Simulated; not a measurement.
**Ti2CS2 MXene monolayer in a perpendicular field**

Wanted: the out-of-plane response of the Ti2CS2 MXene monolayer. A positive field points along +c.

Calculated with an electronic-structure code; plane-wave DFT, PBE-D3(BJ), built-in PAW.

## 1. Starting point

The cell holds 5 atoms: 2 S, 2 Ti and 1 C. Cell: a = 3.100 Å, b = 3.100 Å, c = 42.808 Å, α = 90.0°, β = 90.0°, γ = 120.0°. Vacuum lies along c.

Coordinates:

```cif
data_structure
_symmetry_space_group_name_H-M 'P 1'
_symmetry_Int_Tables_number 1
_cell_length_a 3.1002
_cell_length_b 3.1002
_cell_length_c 42.8085
_cell_angle_alpha 90.000
_cell_angle_beta 90.000
_cell_angle_gamma 120.000
_cell_volume 356.33
loop_
_atom_site_label
_atom_site_type_symbol
_atom_site_fract_x
_atom_site_fract_y
_atom_site_fract_z
_atom_site_occupancy
S1 S 0.33333 0.66667 0.43099 1
Ti2 Ti 0.66667 0.33333 0.47142 1
C3 C 0.00000 0.00000 0.50000 1
Ti4 Ti 0.33333 0.66667 0.52858 1
S5 S 0.66667 0.33333 0.56901 1
```

## 2. Relaxation

The starting cell is a guess, so the in-plane lattice and the atoms are relaxed first, with the slab cut off from its images along the normal.

input.yaml

```yaml
crystal:
  lattice:
    - [3.10024, 0.0, 0.0]
    - [-1.55012, 2.6848865978, 0.0]
    - [0.0, 0.0, 42.8084920186]
  atoms:
    - { symbol: S, position: [0.3333333333, 0.6666666667, 0.4309892531] }
    - { symbol: Ti, position: [0.6666666667, 0.3333333333, 0.4714245457], spin: 1.0 }
    - { symbol: C, position: [0.0, 0.0, 0.5] }
    - { symbol: Ti, position: [0.3333333333, 0.6666666667, 0.5285754543], spin: 1.0 }
    - { symbol: S, position: [0.6666666667, 0.3333333333, 0.5690107469] }
  periodic: [true, true, false]
magnetization:
  spin_polarized: true
kpoints:
  mp_grid: { grid: [12, 12, 1] }
hamiltonian:
  xc: pbe
  dispersion: d3bj
scf:
  occupations: { method: fermi_dirac, width: 0.05 }
  convergence: { dr2_threshold: 1.0e-09 }
relax:
  f_tol: 0.004
  max_steps: 90
  cell: {}
output:
  write_potential: true
  write_density: true
  volumetric_format: npy
```

Run with:

```
$ dft run input.yaml --threads 2 --pin off --max-ram 3072MiB --backend cpu --events-out ev --progress --plain --runs-dir out
```

Numbers of over 12 decimals in the logs are rounded to 6 here.

The program printed:

```text
Warning: relax.cell: scf.convergence.dr2_threshold = 1e-9 eV is looser than the 1.97565894756e-10 eV advised for a relaxation that steers and ends on the stress (1e-10 eV for each atom of the cell: 5, times the square of relax.cell.stress_2d_tol = 0.05 N/m over 15.9 Å (the atoms' height at the walk's start and 5 Å past either face), 3.143e-2 GPa, over a crystal's default 0.05). What an SCF threshold leaves in a stress goes as its square root, and in the free energy as the threshold itself, and one threshold admits the most on a small cell: [figures from the program's tests cut] Set scf.convergence.dr2_threshold to 1.97565894756e-10 eV or tighter. [rest of the remark cut]
Engine: dft, aarch64-unknown-linux-gnu
Pseudopotentials: kind: paw
Pseudopotential: S, paw, valence charge 6, recommended cutoff 420 eV (normal), S.paw
Pseudopotential: Ti, paw, valence charge 12, recommended cutoff 420 eV (normal), Ti.paw
Pseudopotential: C, paw, valence charge 4, recommended cutoff 420 eV (normal), C.paw
Functional definition: PBE
  parameter kappa = 0.804
  parameter beta = 0.066725
  exchange = pbe_x(kappa = kappa, mu = beta*pi^2/3)
  correlation = pbe_c(beta = beta)
Crystal: 5 atoms, lattice volume = 356.329 Å³
Basis set: ecut = 420 eV, 6911 PW (Γ), exchange–correlation on 48×48×576 points (8 copies of the dense FFT grid, shifted against one another)
Bands: 26, of which v1, the nominal top of the filled ones, is band 20 counted from 1 (19 counted from 0)
Symmetry: 12 space group operations
Space group: P-3m1 (ITA 164), of the structure as read, at distance tolerance 7.1e-5 Å
Magnetic group: BNS 164.85 (UNI 1315), of the structure as read, at distance tolerance 7.1e-5 Å
k-points: 19 of 144
Non-local potential: S, projectors of the file, l = 0: 2, l = 1: 2, l = 2: 2
Non-local potential: Ti, projectors of the file, l = 0: 3, l = 1: 2, l = 2: 3, l = 3: 1
Non-local potential: C, projectors of the file, l = 0: 2, l = 1: 2, l = 2: 1
PAW form: soft (Blöchl's): semilocal exchange-correlation on the pseudo side does not see the compensation charge
PAW one-centre angular grid: S, 110 points (default); XC on 64 Gauss nodes
PAW one-centre angular grid: Ti, 590 points (default); XC on 64 Gauss nodes
PAW one-centre angular grid: C, 110 points (default); XC on 64 Gauss nodes
Initial density: superposition of atomic densities (neutral atoms: chi_scale 0, normalization atom)
Starting moments: Σ|m| = 2 μB on 2 of 5 sites
Initial wavefunctions: pseudopotential atomic-orbital guess
Functional: x = pbe(κ = 0.804, μ = 0.219515), c = pbe(β = 0.066725)
SCF iter   1: F=—  HF=-7065.098033 eV  |F-HF|=—  |Δ(HF+E_count)|=         —  Δρ=3.12e-2 (↑3.12e-2 ↓2.32e-2)  dr2=2.02e1  dr2_m=4.25e-1  M=0.766 μB ∫|m|=0.920 μB  β_m=0.30  ethr=3.10e-3  ⟨swp⟩=11.1  Hψ=6995  notcnv=0
Mixer restart at iter 1: flushing history
preconditioner: auto → LDOS  [metal: Δε(μ)=0.039 eV  Ē_g=7.936 eV  σ=0.050 eV  W_gap=0.19  n_scr=24 (ndim 8)  ℏωp=9.6 eV  f_vac=0.768  D(μ)=3.06/eV (n_scr^D=16)]
spin=Collinear: LDOS preconditioning applied to the charge; magnetization (m = ρ↑ − ρ↓) channel mixes plain (no charge-response kernel on spin).
SCF iter   2: F=—  HF=-7061.769459 eV  |F-HF|=—  |Δ(HF+E_count)|=    3.33e0  Δρ=1.80e-2 (↑1.80e-2 ↓1.20e-2)  dr2=4.91e0  dr2_m=2.59e-1  M=0.566 μB ∫|m|=0.778 μB  β_m=0.45  ethr=3.10e-3  ⟨swp⟩=4.3  Hψ=2621  notcnv=0  defer=30
SCF iter   3: F=—  HF=-7060.896003 eV  |F-HF|=—  |Δ(HF+E_count)|=   8.73e-1  Δρ=5.92e-3 (↑5.14e-3 ↓5.92e-3)  dr2=7.84e-2  dr2_m=6.63e-2  M=0.280 μB ∫|m|=0.525 μB  β_m=0.66  ethr=3.10e-3  ⟨swp⟩=3.6  Hψ=2393  notcnv=0  defer=31
SCF iter   4: F=—  HF=-7061.103736 eV  |F-HF|=—  |Δ(HF+E_count)|=         —  Δρ=5.02e-3 (↑5.02e-3 ↓1.66e-3)  dr2=1.15e-1  dr2_m=2.73e-2  M=0.024 μB ∫|m|=0.169 μB  β_m=0.66  ethr=1.96e-4  ⟨swp⟩=4.3  Hψ=2874  notcnv=0  defer=30
SCF iter   5: F=—  HF=-7061.082507 eV  |F-HF|=—  |Δ(HF+E_count)|=   2.12e-2  Δρ=8.26e-4 (↑6.13e-4 ↓8.26e-4)  dr2=2.82e-3  dr2_m=1.33e-3  M=-0.004 μB ∫|m|=0.080 μB  β_m=0.70  ethr=1.96e-4  ⟨swp⟩=3.8  Hψ=2379  notcnv=0  defer=30
SCF iter   6: F=—  HF=-7061.083234 eV  |F-HF|=—  |Δ(HF+E_count)|=   7.27e-4  Δρ=4.69e-4 (↑3.30e-4 ↓4.69e-4)  dr2=4.00e-4  dr2_m=4.70e-4  M=-0.005 μB ∫|m|=0.048 μB  β_m=0.78  ethr=7.04e-6  ⟨swp⟩=3.6  Hψ=2398  notcnv=0  defer=30
SCF iter   7: F=—  HF=-7061.083406 eV  |F-HF|=—  |Δ(HF+E_count)|=   1.72e-4  Δρ=2.78e-4 (↑2.78e-4 ↓1.48e-4)  dr2=1.91e-4  dr2_m=1.09e-4  M=-0.003 μB ∫|m|=0.024 μB  β_m=0.76  ethr=9.99e-7  ⟨swp⟩=3.2  Hψ=2218  notcnv=0  defer=30
SCF iter   8: F=—  HF=-7061.083486 eV  |F-HF|=—  |Δ(HF+E_count)|=   7.94e-5  Δρ=6.53e-5 (↑5.88e-5 ↓6.53e-5)  dr2=2.36e-6  dr2_m=1.18e-5  M=-0.002 μB ∫|m|=0.009 μB  β_m=0.88  ethr=4.77e-7  ⟨swp⟩=2.9  Hψ=2089  notcnv=0  defer=30
SCF iter   9: F=—  HF=-7061.083497 eV  |F-HF|=—  |Δ(HF+E_count)|=   1.17e-5  Δρ=1.89e-5 (↑1.89e-5 ↓1.15e-5)  dr2=3.42e-6  dr2_m=2.48e-7  M=-0.001 μB ∫|m|=0.001 μB  β_m=0.74  ethr=5.89e-9  ⟨swp⟩=4.2  Hψ=2652  notcnv=0  defer=30
SCF iter  10: F=—  HF=-7061.083497 eV  |F-HF|=—  |Δ(HF+E_count)|=   7.38e-8  Δρ=5.44e-6 (↑5.44e-6 ↓4.52e-6)  dr2=1.95e-7  dr2_m=5.16e-8  M=-0.000 μB ∫|m|=0.000 μB  β_m=0.80  ethr=5.89e-9  ⟨swp⟩=2.2  Hψ=1698  notcnv=0  defer=30
SCF iter  11: F=—  HF=-7061.083498 eV  |F-HF|=—  |Δ(HF+E_count)|=   7.20e-7  Δρ=1.57e-6 (↑1.30e-6 ↓1.57e-6)  dr2=1.10e-8  dr2_m=4.75e-9  M=-0.000 μB ∫|m|=0.000 μB  β_m=0.80  ethr=4.87e-10  ⟨swp⟩=4.3  Hψ=2586  notcnv=0  defer=30
SCF iter  12: F=—  HF=-7061.083498 eV  |F-HF|=—  |Δ(HF+E_count)|=   2.10e-8  Δρ=5.27e-7 (↑5.27e-7 ↓5.04e-7)  dr2=3.12e-9  dr2_m=6.86e-10  M=-0.000 μB ∫|m|=0.000 μB  β_m=0.85  ethr=2.75e-11  ⟨swp⟩=2.9  Hψ=1979  notcnv=0  defer=30
SCF iter  13: F=—  HF=-7061.083498 eV  |F-HF|=—  |Δ(HF+E_count)|=   8.31e-9  Δρ=1.76e-7 (↑1.76e-7 ↓1.35e-7)  dr2=1.44e-10  dr2_m=4.41e-11  M=-0.000 μB ∫|m|=0.000 μB  β_m=0.87  ethr=7.79e-12  ⟨swp⟩=3.1  Hψ=1905  notcnv=0  defer=30
SCF iter  14: F=-7061.083498 eV  HF=-7061.083498 eV  |F-HF|=3.50e-10  |Δ(HF+E_count)|=   3.50e-9  Δρ=3.58e-8 (↑3.22e-8 ↓3.58e-8)  dr2=1.81e-11  dr2_m=2.07e-12  M=-0.000 μB ∫|m|=0.000 μB  ethr=1.00e-12  ⟨swp⟩=7.5  Hψ=6977  notcnv=0
WARN: the starting moments were not kept: the SCF closed with an absolute magnetisation of 2.9e-6 μB, where they sum to 2 μB in size (2 sites). That is at most 0.1 of that sum. Measured as dr2_m measures the in/out step, that magnetisation stands 8.1e-13 eV from none, at or under the dr2_threshold of 1.0e-9 eV: it is no larger than a step whose dr2_m would equal this threshold. The system may hold no moment; this SCF [...]
[...]
relax step   4: F+E_penalty+E_count = -7061.38914827 eV  Δ(F+E_penalty+E_count) = -3.002e-3 eV  max|allowed force component| = 7.059e-3 eV/Å  Δτ_max = 0.0059 Å  P = +0.301 N/m  Ω = 369.672 Å³  energy of the carried Pulay correction = -1.334e-3 eV  fix = [c, alpha, beta]  reactions: c +0.000 N/m  (10 SCF iters, accepted)
[...]
relax step   5: F+E_penalty+E_count = -7061.38924536 eV  Δ(F+E_penalty+E_count) = -9.709e-5 eV  max|allowed force component| = 1.864e-3 eV/Å  Δτ_max = 0.0013 Å  P = +0.003 N/m  Ω = 370.518 Å³  energy of the carried Pulay correction = -1.417e-3 eV  fix = [c, alpha, beta]  reactions: c +0.000 N/m  (9 SCF iters, accepted)
Initial wavefunctions: pseudopotential atomic-orbital guess (no wavefunctions were taken with the density)
iter 1 solved again at ethr=9.28e-8 eV; its pass at ethr=3.10e-3 eV (dr2=3.71e-5 eV) is discarded
SCF iter   1: F=—  HF=-7061.389829 eV  |F-HF|=—  |Δ(HF+E_count)|=         —  Δρ=4.52e-5 (↑4.51e-5 ↓4.52e-5)  dr2=2.21e-6  dr2_m=3.47e-12  M=0.000 μB ∫|m|=0.000 μB  β_m=0.65  ethr=9.28e-8  ⟨swp⟩=6.9  Hψ=11824  notcnv=0
preconditioner: auto → Resta (q_TF=auto, 1.883 Å⁻¹)  ε∞=2.8  [insulator: Δε(μ)=0.200 eV  Ē_g=7.075 eV  σ=0.050 eV  W_gap=0.73  n_scr=24 (ndim 8)  ℏωp=9.5 eV  f_vac=0.782  D(μ)=0.63/eV (n_scr^D=6)  ε∞_Penn≈2.8  vacuum switching on, ρ_ref=3.6e-3 e/Å³]
spin=Collinear: Resta preconditioning applied to the charge; magnetization (m = ρ↑ − ρ↓) channel mixes plain (no charge-response kernel on spin).
SCF iter   2: F=—  HF=-7061.390705 eV  |F-HF|=—  |Δ(HF+E_count)|=   8.76e-4  Δρ=1.69e-5 (↑1.69e-5 ↓1.69e-5)  dr2=1.42e-6  dr2_m=1.12e-12  M=0.000 μB ∫|m|=0.000 μB  β_m=0.45  ethr=5.54e-9  ⟨swp⟩=3.4  Hψ=1998  notcnv=0
SCF iter   3: F=—  HF=-7061.390767 eV  |F-HF|=—  |Δ(HF+E_count)|=   6.13e-5  Δρ=1.29e-5 (↑1.29e-5 ↓1.29e-5)  dr2=4.60e-7  dr2_m=7.70e-13  M=0.000 μB ∫|m|=0.000 μB  β_m=0.46  ethr=3.54e-9  ⟨swp⟩=2.3  Hψ=1384  notcnv=0
SCF iter   4: F=—  HF=-7061.390874 eV  |F-HF|=—  |Δ(HF+E_count)|=   1.07e-4  Δρ=6.22e-6 (↑6.22e-6 ↓6.22e-6)  dr2=4.34e-8  dr2_m=2.87e-13  M=0.000 μB ∫|m|=0.000 μB  β_m=0.52  ethr=1.15e-9  ⟨swp⟩=3.0  Hψ=1608  notcnv=0
SCF iter   5: F=—  HF=-7061.390925 eV  |F-HF|=—  |Δ(HF+E_count)|=   5.09e-5  Δρ=1.37e-6 (↑1.37e-6 ↓1.37e-6)  dr2=3.41e-9  dr2_m=2.73e-13  M=0.000 μB ∫|m|=0.000 μB  β_m=0.72  ethr=1.08e-10  ⟨swp⟩=3.8  Hψ=2216  notcnv=0
SCF iter   6: F=—  HF=-7061.390931 eV  |F-HF|=—  |Δ(HF+E_count)|=   5.77e-6  Δρ=1.90e-7 (↑1.89e-7 ↓1.90e-7)  dr2=6.32e-10  dr2_m=2.86e-14  M=0.000 μB ∫|m|=0.000 μB  β_m=0.68  ethr=8.54e-12  ⟨swp⟩=4.0  Hψ=2318  notcnv=0
SCF iter   7: F=-7061.390931 eV  HF=-7061.390931 eV  |F-HF|=7.48e-9  |Δ(HF+E_count)|=   1.52e-7  Δρ=6.79e-8 (↑6.79e-8 ↓6.79e-8)  dr2=1.25e-10  dr2_m=5.96e-15  M=-0.000 μB ∫|m|=0.000 μB  ethr=1.58e-12  ⟨swp⟩=9.9  Hψ=7703  notcnv=0
the starting moments were not kept: the SCF closed with an absolute magnetisation of 1.4e-7 μB, where they sum to 2 μB in size (2 sites). That is at most 0.1 of that sum. Measured as dr2_m measures the in/out step, that magnetisation stands 2.2e-15 eV from none, at or under the dr2_threshold of 1.0e-9 eV: it is no larger than a step whose dr2_m would equal this threshold.
SCF 6 converged in 7 iterations: F = -7061.390931 eV  dr2 = 1.25e-10
relax step   6: F+E_penalty+E_count = -7061.39093083 eV  Δ(F+E_penalty+E_count) = -1.685e-3 eV  max|allowed force component| = 1.809e-3 eV/Å  Δτ_max = 0.0000 Å  P = +0.031 N/m  Ω = 370.518 Å³  fix = [c, alpha, beta]  reactions: c +0.000 N/m  stress off target by 3.15e-2 N/m on what of the cell is left free  SCF on the basis re-selected at this cell (its energy is not comparable with the rows above)  (7 SCF iters)
basis re-selected at this cell: Δ(F+E_penalty+E_count) = -1.685e-3 eV, ΔP = +0.028 N/m vs the last step (what re-selecting the basis moved, of the pressure what is left beyond the Pulay correction that the steps carried, after the strain that the cell walked since its last selection, with what the two solves' SCF thresholds leave and, on support functions, any second-order correction that the steps lacked; it is no m [...]
WARN: The input density's exchange-correlation potential varies sharply where the density is thin. Do not read a vacuum level from v_tot or v_xc, or from such a field of the output density. On a cell that repeats whose density bears no net charge and no dipole along the vacuum's axis use v_es (v_loc + v_h of the components); under efield.dipole_correction with no amplitude use v_es + v_field, which holds any external [...]
SCF converged after 7 iterations
Magnetization: -0.0000 μB (20.0000 up, 20.0000 down)
Absolute magnetization: 0.0000 μB (∫|ρ↑−ρ↓|, with the PAW one-centre terms)
Spin contamination: 0.0000 ħ² per cell (⟨S²⟩ above its minimum at these occupations)
Per-site moments (μB) at R_I (Å): [(1.3659903438522074e-8, 0.987511), (-2.227506342505568e-8, 0.902936), (3.6542782084018735e-8, 0.902936), (-2.2275063448474438e-8, 0.902936), (1.3659903517604599e-8, 0.987511)]
Free energy (F): -7061.390931 eV
Harris-Foulkes:  -7061.390931 eV  (|F-HF|=7.48e-9)
Internal energy: -7061.384949 eV  (E = F + TS)
E sigma→0 (E₀):  -7061.387940 eV
Entropy (-TS):   -0.005982 eV (-1.196 meV/atom)
Fermi energy:    -6.106999 eV
--- Per-component energies (eV) ---
  E_band       = -980.303523
  E_kinetic    = 849.735152
  E_local      = -145547.662427  (includes V_loc(G=0)·N_el)
  E_nonlocal   = 95.278782
  E_hartree    = 72229.788210
  E_xc         = -440.498087
  E_vxc        = -482.760540  (∫ρ·V_xc dr)
  E_paw        = -3392.498322  (= ΣΔE_a)
  E_vpaw       = -354.469654  (= ΣTr[D̂ρ^β])
  E_aug_tail   = 0.000274  (compensation charges beyond the density's cutoff)
  E_ewald      = 69146.215280
  E_disp       = -1.743811  (pairwise vdW)
  E_smearing   = -0.005982  (= −TS)
  E_closure    = -0.000000  (closes the sum)
  Σ components = -7061.390931   (vs F -7061.390931, Δ=0.00e0)
--- Forces (eV/Å), atoms counted from 1 ---
  atom   1  S     -0.00000000     0.00000000    -0.00180874
  atom   2  Ti     0.00000000    -0.00000000     0.00174273
  atom   3  C      0.00000000     0.00000000     0.00000000
  atom   4  Ti    -0.00000000     0.00000000    -0.00174273
  atom   5  S      0.00000000    -0.00000000     0.00180874
  max |Σ_I F_I| component: 2.17e-19 eV/Å
--- 2D stress c σ (N/m, compression-positive) ---
        0.031452       0.000000      -0.000000
        0.000000       0.031452      -0.000000
       -0.000000      -0.000000       0.000000
  P = ½ c Tr σ = 0.0315 N/m
--- Band table (eV; the first three rows and the last of 38) ---
  k-point 0 ↑: bands = [... 16 lower, -6.8123, -6.8123, -5.2204, -5.2204, -5.0643, -4.8708, -4.8708, -3.9903, ... 2 higher]
  k-point 1 ↑: bands = [... 16 lower, -6.8296, -6.5743, -5.9751, -5.6944, -5.1947, -4.5562, -4.5026, -3.9481, ... 2 higher]
  k-point 2 ↑: bands = [... 16 lower, -7.2615, -6.9300, -6.6290, -6.1752, -5.5187, -4.4236, -4.2946, -3.7610, ... 2 higher]
  k-point 18 ↓: bands = [... 16 lower, -8.9393, -8.3257, -8.2381, -8.2381, -4.1479, -3.9099, -3.9099, -3.1867, ... 2 higher]
  the weakly bound empty levels are not read free of the cell's end (no_gap_told)
--- Relaxed structure (5 steps of the walk, 5 accepted, 1 SCFs on fresh bases) ---
  F+E_penalty+E_count = -7061.39093083 eV   max|allowed force component| = 1.809e-3 eV/Å   (the final SCF, on the basis selected at the relaxed cell)
  cell:  # Å, volume = 370.5181 Å³
    - [3.161364, 0.0, 0]
    - [-1.580682, 2.737821, 0]
    - [0, 0, 42.8084920186]
  atoms:
    - { symbol: S, position: [0.333333, 0.666667, 0.435587] }
    - { symbol: Ti, position: [0.666667, 0.333333, 0.471774] }
    - { symbol: C, position: [0, 0, 0.500000] }
    - { symbol: Ti, position: [0.333333, 0.666667, 0.528226] }
    - { symbol: S, position: [0.666667, 0.333333, 0.564413] }
```

Elapsed: 1.7 min, on 2 threads of Arm Neoverse V1, shared host; peak memory 0.81 GiB.

Step by step:

```tsv
step	energy less that of the first step (eV)	largest force component (eV/Å)	volume (Å³)
1	0.0000	1.5414	356.33
2	-0.2805	0.7718	367.52
3	-0.3026	0.0802	367.60
4	-0.3057	0.0071	369.67
5	-0.3057	0.0019	370.52
6*	-0.3074	0.0018	370.52
```

Relaxation steps marked * repeat the geometry before them on a plane-wave basis chosen anew for their cell, so energy and pressure can jump there.

Forces are held to the 12 operations that the run works with; a distortion that breaks them can't arise in this run.

```tsv
cell as run	before	after	change
a (Å)	3.100	3.161	+2.0 %
b (Å)	3.100	3.161	+2.0 %
```

The atoms that moved most (Å, along periodic axes as changes of fractional coordinates times the final cell, across vacuum about the mean position):

```tsv
atom	dx	dy	dz	length
S5	0.000	0.000	-0.197	0.197
S1	0.000	0.000	0.197	0.197
Ti4	0.000	0.000	-0.015	0.015
Ti2	0.000	0.000	0.015	0.015
```

The relaxed structure:

```xyz
5
Lattice="3.1614 0.0000 0.0000 -1.5807 2.7378 0.0000 0.0000 0.0000 42.8085" Properties=species:S:1:pos:R:3
S     0.0000    1.8252   18.6468
Ti    1.5807    0.9126   20.1959
C     0.0000    0.0000   21.4042
Ti    0.0000    1.8252   22.6126
S     1.5807    0.9126   24.1617
```

Numbers from this step:

```yaml
energy_at_zero_smearing: -7061.3879 eV
```

The lattice constant a goes from 3.100 to 3.161 Å.

[end of part 1 of 2]

[Logs are printed without paths, hosts, clocks, repeated set-up lines and the standing remarks that a program may print on its own settings, such as how far it seeks lower states.]

[Hosts, paths, dates, database ids (printed as entryN), source tags and the programs' standing remarks are cut or masked in the printed files.]

[Maps of the electrostatic potential energy from the program leave out the sawtooth potential of an applied field or a dipole correction, so their vacuum need not be flat; planar profiles and work functions include it.]
